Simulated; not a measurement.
Entries from a set of simulations; values are calculated unless marked as measured.

## Relaxing a frame of liquid hydrogen fluoride from 273 K (116 atoms)

The cell holds 116 atoms: 58 F and 58 H. Cell: a = 12.435 Å, b = 12.435 Å, c = 12.435 Å, α = 90.0°, β = 90.0°, γ = 90.0°. 58 hydrogen fluoride placed at random, at 1 g/cm^3; overlaps pushed apart, then 10 ps at 373 K with a harmonic two-site HF with charges of 0.5 e and a 12-6 site on F. Snapshot after 20 ps at 273 K and fixed volume. The density is a measured one.; then relaxed.

```yaml
method: Kohn-Sham DFT, revPBE, PAW (set soft_2), plane waves
program: unnamed code
settings_of_one_run: cutoff 420 eV, 1×1×1 k-mesh, Gaussian occupations, smearing width 0.05 eV, threads 4, repeats 1×1×1
cost: 3 runs, 3.7 min in all on 4 threads of Intel Xeon 6975P-C (Granite Rapids), shared host (the runs of this entry)
notes: One k-point samples the zone, so gaps and level spacings can miss the band edges. The program’s warnings: xc potential rough in thin density. Filled and empty levels are parted by 7.83 eV (at Γ alone); a semilocal functional tends to put such gaps too low. In a disordered cell it changes from sample to sample and from frame to frame.
energy_change_in_the_relaxation: -117.1 meV/atom
r_m_s_displacement: 1.363 Å
largest_displacement: 2.794 Å
free_energy_per_atom: -413.1218 eV/atom
pressure: 0.1311 GPa
r_m_s_force_component: 0.00848 eV/Å
spacing_of_highest_filled_and_lowest_empty_level: 7.834 eV
wall_time_of_the_3_dft_runs: 3.7 min
```

Relaxation lowers the energy by 117 meV/atom and moves atoms by 1.4 Å r.m.s.; the r.m.s. force component goes from 0.70 to 0.0085 eV/Å, the pressure goes from 4.4 to 0.13 GPa, and the gap from 7.27 to 7.83 eV. From the first step to the last the energy fell by 13.582 eV, and the largest move was 2.79 Å (F79).

[Logs are printed without paths, hosts, clocks, repeated set-up lines and the standing remarks that a program may print on its own settings, such as how far it seeks lower states.]

[Hosts, paths, dates, database ids (printed as entryN), source tags and the programs' standing remarks are cut or masked in the printed files.]
